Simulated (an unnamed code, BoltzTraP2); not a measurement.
# Carriers in AlBAs2 (invented, CuAu-ordered zincblende type)

Aim: where do the bands of AlBAs2 (invented, CuAu-ordered zincblende type) have their extrema, how heavy are electrons and holes, and what Seebeck coefficient follows?

Program: the unnamed code. Level of theory: DFT LDA, scalar-relativistic, plane waves, PAW. Results are calculated unless marked as measured.

**1. The structure**

It takes space group P-4m2 (No. 115, tetragonal). Conventional cell: a = 3.666 Å, b = 3.666 Å, c = 5.185 Å, α = 90.00°, β = 90.00°, γ = 90.00°. Nearest to B lie 4 As at 2.25 Å. Nearest to Al lie 4 As at 2.25 Å. Nearest to As lie 2 B at 2.25 Å and 2 Al at 2.25 Å. Farther neighbours are not listed.

**2. A first look on a coarse mesh**

A coarse mesh with broad smearing shows cheaply whether there is a gap and how far the cell is from rest. The later settings follow from it.

Input file input.yaml:

```yaml
crystal:
  lattice:
    - [3.66607, 0.0, 0.0]
    - [0.0, 3.66607, 0.0]
    - [0.0, 0.0, 5.18461]
  atoms:
    - { symbol: B, position: [0.0, 0.0, 0.0] }
    - { symbol: Al, position: [0.5, 0.5, 0.5] }
    - { symbol: As, position: [0.0, 0.5, 0.25] }
    - { symbol: As, position: [0.5, 0.0, 0.75] }
kpoints:
  mp_grid: { grid: [6, 6, 4] }
hamiltonian:
  xc: lda
scf:
  occupations: { method: gaussian, width: 0.1 }
output:
  forces: true
  stress: true
  eigenvalues: true
```

On the command line:

```console
$ dft run input.yaml --threads 2 --pin off --max-ram 5120MiB --backend cpu --events-out ev --progress --plain --runs-dir out
```

Numbers of over 12 decimals in the logs are rounded to 6 here.

The log of the run:

```text
Engine: dft, aarch64-unknown-linux-gnu
Pseudopotentials: kind: paw
Pseudopotential: B, paw, valence charge 3, recommended cutoff 420 eV (normal), B.paw
Pseudopotential: Al, paw, valence charge 3, recommended cutoff 420 eV (normal), Al.paw
Pseudopotential: As, paw, valence charge 15, recommended cutoff 420 eV (normal), As.paw
Functional definition: SPW92
  exchange = slater_x
  correlation = pw_c
Crystal: 4 atoms, lattice volume = 69.682 Å³
Basis set: ecut = 420 eV, 1393 PW (Γ)
Bands: 22, of which v1, the nominal top of the filled ones, is band 18 counted from 1 (17 counted from 0)
Symmetry: 8 space group operations
Space group: P-4m2 (ITA 115), of the structure as read, at distance tolerance 4.1e-5 Å
k-points: 30 of 144 (time reversal used)
Non-local potential: B, projectors of the file, l = 0: 2, l = 1: 2, l = 2: 1
Non-local potential: Al, projectors of the file, l = 0: 2, l = 1: 2, l = 2: 1
Non-local potential: As, projectors of the file, l = 0: 2, l = 1: 2, l = 2: 3, l = 3: 1
PAW form: soft (Blöchl's): semilocal exchange-correlation on the pseudo side does not see the compensation charge
PAW frozen core: B, regenerated for the run's functional, and the local potential with it (the file was generated under x = pbe(κ = 0.804, μ = 0.219515), c = pbe(β = 0.066725))
PAW frozen core: Al, regenerated for the run's functional, and the local potential with it (the file was generated under x = pbe(κ = 0.804, μ = 0.219515), c = pbe(β = 0.066725))
PAW frozen core: As, regenerated for the run's functional, and the local potential with it (the file was generated under x = pbe(κ = 0.804, μ = 0.219515), c = pbe(β = 0.066725))
PAW one-centre angular grid: B, 110 points (default); XC on 64 Gauss nodes
PAW one-centre angular grid: Al, 110 points (default); XC on 64 Gauss nodes
PAW one-centre angular grid: As, 590 points (default); XC on 64 Gauss nodes
Initial density: superposition of atomic densities (neutral atoms: chi_scale 0, normalization atom), corrected by the library's trained network
Initial wavefunctions: pseudopotential atomic-orbital guess
Functional: x = slater, c = lda
SCF iter   1: F=—  HF=-10209.308123 eV  |F-HF|=—  |Δ(HF+E_count)|=         —  Δρ=5.74e-3  dr2=2.86e-2  ethr=1.77e-3  ⟨swp⟩=5.8  Hψ=3090  notcnv=0
preconditioner: auto → Resta (q_TF=auto, 2.444 Å⁻¹)  ε∞=4.8  [insulator: Δε(μ)=0.660 eV  Ē_g=9.145 eV  σ=0.100 eV  W_gap=1.00  n_scr=20 (ndim 8)  ℏωp=17.8 eV  f_vac=0.002  D(μ)=0.00/eV (n_scr^D=0)  ε∞_Penn≈4.8]
SCF iter   2: F=—  HF=-10209.300386 eV  |F-HF|=—  |Δ(HF+E_count)|=   7.74e-3  Δρ=2.48e-3  dr2=3.29e-3  ethr=7.94e-5  ⟨swp⟩=1.0  Hψ=901  notcnv=0
SCF iter   3: F=—  HF=-10209.299612 eV  |F-HF|=—  |Δ(HF+E_count)|=   7.74e-4  Δρ=7.42e-4  dr2=3.15e-4  ethr=9.13e-6  ⟨swp⟩=2.8  Hψ=1228  notcnv=0
SCF iter   4: F=—  HF=-10209.299573 eV  |F-HF|=—  |Δ(HF+E_count)|=   3.82e-5  Δρ=1.66e-4  dr2=2.68e-5  ethr=8.75e-7  ⟨swp⟩=2.0  Hψ=1200  notcnv=0
SCF iter   5: F=—  HF=-10209.299557 eV  |F-HF|=—  |Δ(HF+E_count)|=   1.67e-5  Δρ=6.75e-5  dr2=3.97e-6  ethr=7.44e-8  ⟨swp⟩=2.0  Hψ=1196  notcnv=0
SCF iter   6: F=—  HF=-10209.299557 eV  |F-HF|=—  |Δ(HF+E_count)|=   2.09e-7  Δρ=1.28e-5  dr2=1.20e-7  ethr=1.10e-8  ⟨swp⟩=2.7  Hψ=891  notcnv=0
SCF iter   7: F=-10209.299557 eV  HF=-10209.299557 eV  |F-HF|=4.99e-9  |Δ(HF+E_count)|=   5.21e-9  Δρ=2.30e-6  dr2=4.41e-9  ethr=2.78e-10  ⟨swp⟩=4.5  Hψ=2401  notcnv=0
SCF 1 converged in 7 iterations: F = -10209.299557 eV  dr2 = 4.41e-9
  greatest PAW one-centre occupation: 0.999 electrons in one spin orbital (limit 2), on the As atom at site 3 (counted from 0), in its partial waves of l = 2
SCF converged after 7 iterations
Free energy (F): -10209.299557 eV
Harris-Foulkes:  -10209.299557 eV  (|F-HF|=4.99e-9)
Internal energy: -10209.299557 eV  (E = F + TS)
E sigma→0 (E₀):  -10209.299557 eV
Entropy (-TS):   -0.000000 eV (-0.000 meV/atom)
Fermi energy:    8.838135 eV
--- Per-component energies (eV) ---
  E_band       = -489.524754
  E_kinetic    = 279.544453
  E_local      = -3824.769040  (includes V_loc(G=0)·N_el)
  E_nonlocal   = -1305.168185
  E_hartree    = 2071.883669
  E_xc         = -229.916953
  E_vxc        = -227.351660  (∫ρ·V_xc dr)
  E_paw        = -4024.932032  (= ΣΔE_a)
  E_vpaw       = 444.449603  (= ΣTr[D̂ρ^β])
  E_aug_tail   = 0.000013  (compensation charges beyond the density's cutoff)
  E_ewald      = -3180.193493
  E_core_change = 4.252011  (= ΣΔE_core)
  E_smearing   = -0.000000  (= −TS)
  E_closure    = -0.000000  (closes the sum)
  Σ components = -10209.299557   (vs F -10209.299557, Δ=0.00e0)
--- Forces (eV/Å), atoms counted from 1 ---
  atom   1  B     -0.00000000     0.00000000     0.00000000
  atom   2  Al    -0.00000000     0.00000000     0.00000000
  atom   3  As     0.00000000     0.00000000    -3.81723062
  atom   4  As     0.00000000     0.00000000     3.81723062
  max |Σ_I F_I| component: 4.44e-16 eV/Å
--- Stress (GPa, compression-positive) ---
        5.666541       0.000000      -0.000000
        0.000000       5.666541       0.000000
       -0.000000       0.000000       4.208330
  P = ⅓ Tr σ = 5.1805 GPa (51.805 kbar)
--- Band table (eV; the first three rows and the last of 30) ---
  k-point 0: bands = [... 14 lower, 5.3827, 8.0954, 8.5039, 8.5039, 9.6788, 10.0835, 11.7238, 11.7745]
  k-point 1: bands = [... 14 lower, 5.6509, 6.9032, 7.7086, 7.7086, 9.5286, 10.7811, 11.2950, 12.7687]
  k-point 2: bands = [... 14 lower, 6.2248, 6.2248, 6.7630, 6.7630, 10.0937, 10.1670, 12.5899, 12.6163]
  k-point 29: bands = [... 14 lower, 3.9172, 4.3793, 4.4923, 4.4923, 12.6102, 13.3283, 13.3283, 13.6858]
```

Elapsed: 2 s, on 2 threads of Arm Neoverse V2, shared host; peak memory 0.34 GiB; 3.7 s of CPU time.

A gap read on the k-mesh alone can miss the band edges.

This step gave:

| Quantity | Value |
| --- | --- |
| free energy | -10209.2996 eV |
| pressure | 5.180 GPa |
| energy per atom | -2552.3249 eV |
| volume per atom | 17.42 Å³ |
| VBM k | 0, 0, 0 |
| CBM k | -0.5, -0.5, 0 |
| gap on the ground-state mesh | 0.6583 eV |
| direct gap on the ground-state mesh | 1.175 eV |

Force by atom:

| atom | x (eV/Å) | y (eV/Å) | z (eV/Å) | size |
| --- | --- | --- | --- | --- |
| B1 | 0.00 | 0.00 | 0.00 | 0.00 |
| Al2 | 0.00 | 0.00 | 0.00 | 0.00 |
| As3 | 0.00 | 0.00 | -3.82 | 3.82 |
| As4 | 0.00 | 0.00 | 3.82 | 3.82 |

The cell starts compressed (5.2 GPa), and the mesh shows a gap of 0.66 eV.

**3. Rough relaxation**

The start is far from rest, so a rough relaxation on the coarse mesh comes first.

Edit input.yaml of step 2 so:

```diff
@@ -20 +20,6 @@
   eigenvalues: true
+relax:
+  adjacent_minimum: "off"
+  f_tol: 0.05
+  max_steps: 80
+  cell: { stress_tol: 0.5 }
```

The log of the run:

```text
[...]
Crystal: 4 atoms, lattice volume = 69.682 Å³
Basis set: ecut = 420 eV, 1393 PW (Γ)
Bands: 22, of which v1, the nominal top of the filled ones, is band 18 counted from 1 (17 counted from 0)
Symmetry: 8 space group operations
[...]
k-points: 30 of 144 (time reversal used)
[...]
SCF iter   1: F=—  HF=-10209.308123 eV  |F-HF|=—  |Δ(HF+E_count)|=         —  Δρ=5.74e-3  dr2=2.86e-2  ethr=1.77e-3  ⟨swp⟩=5.8  Hψ=3090  notcnv=0
[...]
SCF iter   7: F=-10209.299557 eV  HF=-10209.299557 eV  |F-HF|=5.01e-9  |Δ(HF+E_count)|=   5.18e-9  Δρ=2.30e-6  dr2=4.42e-9  ethr=2.78e-10  ⟨swp⟩=4.5  Hψ=2395  notcnv=0
SCF 1 converged in 7 iterations: F = -10209.299557 eV  dr2 = 4.42e-9
[...]
relax step   1: F+E_penalty+E_count = -10209.29955687 eV  Δ(F+E_penalty+E_count) = +0.000e0 eV  max|allowed force component| = 3.817e0 eV/Å  Δτ_max = 0.0000 Å  P = +5.180 GPa  Ω = 69.682 Å³  (7 SCF iters, dr2 threshold 1.00e-7 eV, accepted)
Crystal: 4 atoms, lattice volume = 69.030 Å³
Basis set: ecut = 420 eV, 1337 PW (Γ)
[...]
iter 1 solved again at ethr=4.25e-4 eV; its pass at ethr=3.10e-3 eV (dr2=1.53e-1 eV) is discarded
[...]
SCF iter   7: F=-10210.019578 eV  HF=-10210.019578 eV  |F-HF|=6.62e-10  |Δ(HF+E_count)|=   1.80e-7  Δρ=6.06e-6  dr2=3.58e-8  ethr=1.11e-9  ⟨swp⟩=5.1  Hψ=2831  notcnv=0
SCF 2 converged in 7 iterations: F = -10210.019578 eV  dr2 = 3.58e-8
relax step   2: F+E_penalty+E_count = -10210.01957778 eV  Δ(F+E_penalty+E_count) = -7.200e-1 eV  max|allowed force component| = 9.586e-2 eV/Å  Δτ_max = 0.1960 Å  P = +2.312 GPa  Ω = 69.030 Å³  energy of the carried Pulay correction = +2.653e-4 eV  (7 SCF iters, dr2 threshold 4.00e-7 eV, accepted)
Crystal: 4 atoms, lattice volume = 69.821 Å³
Basis set: ecut = 420 eV, 1385 PW (Γ)
[...]
SCF iter   6: F=-10210.105594 eV  HF=-10210.105594 eV  |F-HF|=4.65e-9  |Δ(HF+E_count)|=   1.66e-7  Δρ=7.99e-6  dr2=2.44e-8  ethr=1.11e-9  ⟨swp⟩=6.0  Hψ=3124  notcnv=0
SCF 3 converged in 6 iterations: F = -10210.105594 eV  dr2 = 2.44e-8
relax step   3: F+E_penalty+E_count = -10210.10559437 eV  Δ(F+E_penalty+E_count) = -8.602e-2 eV  max|allowed force component| = 2.187e-1 eV/Å  Δτ_max = 0.0191 Å  P = +0.499 GPa  Ω = 69.821 Å³  energy of the carried Pulay correction = -5.646e-5 eV  (6 SCF iters, dr2 threshold 4.00e-7 eV, accepted)
[...]
relax step   4: F+E_penalty+E_count = -10210.10875740 eV  Δ(F+E_penalty+E_count) = -3.163e-3 eV  max|allowed force component| = 3.176e-2 eV/Å  Δτ_max = 0.0129 Å  P = -0.158 GPa  Ω = 70.298 Å³  energy of the carried Pulay correction = -2.487e-4 eV  (5 SCF iters, dr2 threshold 4.00e-7 eV, accepted)
[...]
SCF iter   4: F=-10210.109285 eV  HF=-10210.109285 eV  |F-HF|=1.09e-10  |Δ(HF+E_count)|=   6.50e-9  Δρ=7.48e-7  dr2=3.02e-10  ethr=1.11e-11  ⟨swp⟩=4.5  Hψ=2482  notcnv=0
SCF 5 converged in 4 iterations: F = -10210.109285 eV  dr2 = 3.02e-10
relax step   5: F+E_penalty+E_count = -10210.10928451 eV  Δ(F+E_penalty+E_count) = -5.271e-4 eV  max|allowed force component| = 3.176e-2 eV/Å  Δτ_max = 0.0000 Å  P = -0.147 GPa  Ω = 70.298 Å³  stress off target by 1.56e-1 GPa  SCF on the basis re-selected at this cell (its energy is not comparable with the rows above)  (4 SCF iters)
basis re-selected at this cell: Δ(F+E_penalty+E_count) = -5.271e-4 eV, ΔP = +0.010 GPa vs the last step (what re-selecting the basis moved, of the pressure what is left beyond the Pulay correction that the steps carried, after the strain that the cell walked since its last selection, with what the two solves' SCF thresholds leave and, on support functions, any second-order correction that the steps lacked; it is no m [...]
SCF converged after 4 iterations
Free energy (F): -10210.109285 eV
[...]
Internal energy: -10210.109284 eV  (E = F + TS)
E sigma→0 (E₀):  -10210.109284 eV
Entropy (-TS):   -0.000001 eV (-0.000 meV/atom)
Fermi energy:    9.156781 eV
[...]
--- Forces (eV/Å), atoms counted from 1 ---
  atom   1  B     -0.00000000     0.00000000     0.00000000
  atom   2  Al    -0.00000000     0.00000000     0.00000000
  atom   3  As     0.00000000     0.00000000    -0.03175700
  atom   4  As     0.00000000     0.00000000     0.03175700
  max |Σ_I F_I| component: 9.37e-17 eV/Å
--- Stress (GPa, compression-positive) ---
       -0.143140       0.000000      -0.000000
        0.000000      -0.143140       0.000000
       -0.000000       0.000000      -0.156140
  P = ⅓ Tr σ = -0.1475 GPa (-1.475 kbar)
--- Band table (eV; the first three rows and the last of 30) ---
  k-point 0: bands = [... 14 lower, 5.1553, 8.3418, 8.8760, 8.8760, 9.4256, 9.6691, 11.9560, 12.0754]
  k-point 1: bands = [... 14 lower, 5.2917, 6.7911, 8.2855, 8.2855, 9.5705, 10.2903, 11.6849, 13.0823]
  k-point 2: bands = [... 14 lower, 5.4609, 5.4609, 7.7869, 7.7869, 9.8643, 10.3630, 12.1636, 13.0689]
  k-point 29: bands = [... 14 lower, 4.0760, 4.1440, 4.4575, 4.4575, 12.6491, 12.6491, 12.7503, 14.1648]
--- Relaxed structure (4 steps of the walk, 4 accepted, 1 SCFs on fresh bases) ---
  F+E_penalty+E_count = -10210.10928451 eV   max|allowed force component| = 3.176e-2 eV/Å   (the final SCF, on the basis selected at the relaxed cell)
  cell:  # Å, volume = 70.2976 Å³
    - [3.617208, 0.0, 0.0]
    - [0.0, 3.617208, 0.0]
    - [0.0, 0.0, 5.372716]
  atoms:
    - { symbol: B, position: [0, 0.0, 0.0] }
    - { symbol: Al, position: [0.500000, 0.500000, 0.5] }
    - { symbol: As, position: [0, 0.500000, 0.211002] }
    - { symbol: As, position: [0.500000, 0.0, 0.788998] }
```

It took 11 s on 2 threads; peak memory 0.37 GiB.

Step by step:

| step | energy less that of the first step (eV) | largest force component (eV/Å) | pressure (GPa) | volume (Å³) |
| --- | --- | --- | --- | --- |
| 1 | 0.0000 | 3.8172 | 5.18 | 69.68 |
| 2 | -0.7200 | 0.0959 | 2.31 | 69.03 |
| 3 | -0.8060 | 0.2187 | 0.50 | 69.82 |
| 4 | -0.8092 | 0.0318 | -0.16 | 70.30 |
| 5* | -0.8097 | 0.0318 | -0.15 | 70.30 |

Relaxation steps marked * repeat the geometry before them on a plane-wave basis chosen anew for their cell, so energy and pressure can jump there.

The run keeps the 8 symmetry operations that it works with, so distortions that break them were not tested.

| conventional cell, symmetrised | before | after | change |
| --- | --- | --- | --- |
| a (Å) | 3.666 | 3.617 | -1.3 % |
| b (Å) | 3.666 | 3.617 | -1.3 % |
| c (Å) | 5.185 | 5.373 | +3.6 % |
| volume (Å³/atom) | 17.42 | 17.57 | +0.9 % |

The atoms that moved most (Å, as changes of fractional coordinates times the final cell):

| atom | dx | dy | dz | length |
| --- | --- | --- | --- | --- |
| As4 | 0.000 | 0.000 | 0.210 | 0.210 |
| As3 | 0.000 | 0.000 | -0.210 | 0.210 |

The relaxed structure:

```xyz
4
Lattice="3.6172 0.0000 0.0000 0.0000 3.6172 0.0000 0.0000 0.0000 5.3727" Properties=species:S:1:pos:R:3 pbc="T T T"
B     0.0000    0.0000    0.0000
Al    1.8086    1.8086    2.6864
As    0.0000    1.8086    1.1337
As    1.8086    0.0000    4.2391
```

This step gave:

| Quantity | Value |
| --- | --- |
| free energy | -10210.1093 eV |
| pressure | -0.1475 GPa |
| energy per atom | -2552.5273 eV |
| volume per atom | 17.57 Å³ |
| CBM k | 0, 0, 0 |
| gap on the ground-state mesh | 0.5496 eV |
| direct gap on the ground-state mesh | 0.5496 eV |

The relaxation ends with a largest force component of 0.032 eV/Å and a pressure of -0.15 GPa.

**4. Relaxation**

Gaps and masses hang on the geometry, which is therefore relaxed at this level first.

Input file input.yaml:

```yaml
crystal:
  lattice:
    - [3.6172077652, 0.0, 0.0]
    - [0.0, 3.6172077652, 0.0]
    - [0.0, 0.0, 5.3727161246]
  atoms:
    - { symbol: B, position: [0.0, 0.0, 0.0] }
    - { symbol: Al, position: [0.5, 0.5, 0.5] }
    - { symbol: As, position: [0.0, 0.5, 0.2110015427] }
    - { symbol: As, position: [0.5, 0.0, 0.7889984573] }
kpoints:
  mp_grid: { grid: [10, 10, 8] }
hamiltonian:
  xc: lda
scf:
  occupations: { method: gaussian, width: 0.02 }
output:
  forces: true
  stress: true
  eigenvalues: true
relax:
  adjacent_minimum: "off"
  f_tol: 0.005
  max_steps: 80
  cell: { stress_tol: 0.05 }
```

The log of the run:

```text
[...]
Crystal: 4 atoms, lattice volume = 70.298 Å³
Basis set: ecut = 420 eV, 1385 PW (Γ)
Bands: 22, of which v1, the nominal top of the filled ones, is band 18 counted from 1 (17 counted from 0)
Symmetry: 8 space group operations
[...]
k-points: 105 of 800 (time reversal used)
[...]
--- Relaxed structure (4 steps of the walk, 4 accepted, 1 SCFs on fresh bases) ---
[...]
cell:  # Å, volume = 70.1531 Å³
    - [3.611557, 0, 0]
    - [0, 3.611557, 0.0]
    - [0, 0.0, 5.378462]
  atoms:
    - { symbol: B, position: [0, 0, 0] }
    - { symbol: Al, position: [0.5, 0.5, 0.5] }
    - { symbol: As, position: [0, 0.5, 0.210623] }
    - { symbol: As, position: [0.5, 0, 0.789377] }
[key lines of the parts left out:]
SCF converged after 5 iterations
Free energy (F): -10210.125904 eV
Fermi energy:    9.188517 eV
P = ⅓ Tr σ = -0.0018 GPa (-0.018 kbar)
```

It took 36 s on 2 threads; peak memory 0.47 GiB; 72 s of CPU time.

Step by step:

| step | energy less that of the first step (eV) | largest force component (eV/Å) | pressure (GPa) | volume (Å³) |
| --- | --- | --- | --- | --- |
| 1 | 0.0000 | 0.0311 | -0.17 | 70.30 |
| 2 | -0.0003 | 0.0163 | -0.04 | 70.18 |
| 3 | -0.0003 | 0.0087 | 0.02 | 70.14 |
| 4 | -0.0003 | 0.0001 | 0.00 | 70.15 |
| 5* | -0.0002 | 0.0001 | 0.00 | 70.15 |

Relaxation steps marked * repeat the geometry before them on a plane-wave basis chosen anew for their cell, so energy and pressure can jump there.

Forces are held to the 8 operations that the run works with; a distortion that breaks them can't arise in this run.

| conventional cell, symmetrised | before | after | change |
| --- | --- | --- | --- |
| a (Å) | 3.617 | 3.612 | -0.2 % |
| b (Å) | 3.617 | 3.612 | -0.2 % |
| c (Å) | 5.373 | 5.378 | +0.1 % |
| volume (Å³/atom) | 17.57 | 17.54 | -0.2 % |

Numbers from this step:

```yaml
free_energy: -10210.1259 eV
pressure: -0.001802 GPa
energy_per_atom: -2552.5315 eV
volume_per_atom: 17.54 Å³
gap_on_the_ground_state_mesh: 0.5465 eV
direct_gap_on_the_ground_state_mesh: 0.5465 eV
```

**5. Tighter thresholds**

The runs that follow take small differences, which need a base closer to rest than an ordinary relaxation gives.

input.yaml, the sections that differ from step 4:

```yaml
crystal:
  lattice:
    - [3.6115566226, 0.0, 0.0]
    - [0.0, 3.6115566226, 0.0]
    - [0.0, 0.0, 5.3784622548]
  atoms:
    - { symbol: B, position: [0.0, 0.0, 0.0] }
    - { symbol: Al, position: [0.5, 0.5, 0.5] }
    - { symbol: As, position: [0.0, 0.5, 0.2106232952] }
    - { symbol: As, position: [0.5, 0.0, 0.7893767048] }
scf:
  occupations: { method: fixed }
relax:
  adjacent_minimum: "off"
  f_tol: 0.001
  max_steps: 60
  cell: { stress_tol: 0.01 }
# kpoints, hamiltonian, output: as in step 4
```

The log of the run:

```text
[...]
Crystal: 4 atoms, lattice volume = 70.153 Å³
Basis set: ecut = 420 eV, 1377 PW (Γ)
Bands: 22, of which v1, the nominal top of the filled ones, is band 18 counted from 1 (17 counted from 0)
Symmetry: 8 space group operations
[...]
k-points: 105 of 800 (time reversal used)
[...]
--- Relaxed structure (1 steps of the walk, 1 accepted, 1 SCFs on fresh bases) ---
[...]
cell:  # Å, volume = 70.1531 Å³
    - [3.6115566226, 0.0, 0.0]
    - [0.0, 3.6115566226, 0.0]
    - [0.0, 0.0, 5.3784622548]
  atoms:
    - { symbol: B, position: [0.0, 0.0, 0.0] }
    - { symbol: Al, position: [0.5, 0.5, 0.5] }
    - { symbol: As, position: [0.0, 0.5, 0.210623] }
    - { symbol: As, position: [0.5, 0.0, 0.789377] }
[key lines of the parts left out:]
SCF converged after 6 iterations
Free energy (F): -10210.125904 eV
Fermi energy:    8.915026 eV
P = ⅓ Tr σ = -0.0018 GPa (-0.018 kbar)
```

Run time: 17 s. Hardware: 2 threads; peak memory 0.45 GiB.

Little changed from the start: no atom moved by 0.005 Å and no cell edge by 0.1 %.

(Part 1 of 3 ends here.)

[Launcher and loader lines and one remark on files are left out of these logs.]

[Logs are printed without paths, hosts, clocks, repeated set-up lines and the standing remarks that a program may print on its own settings, such as how far it seeks lower states.]

[Hosts, paths, dates, database ids (printed as entryN), source tags and the programs' standing remarks are cut or masked in the printed files.]
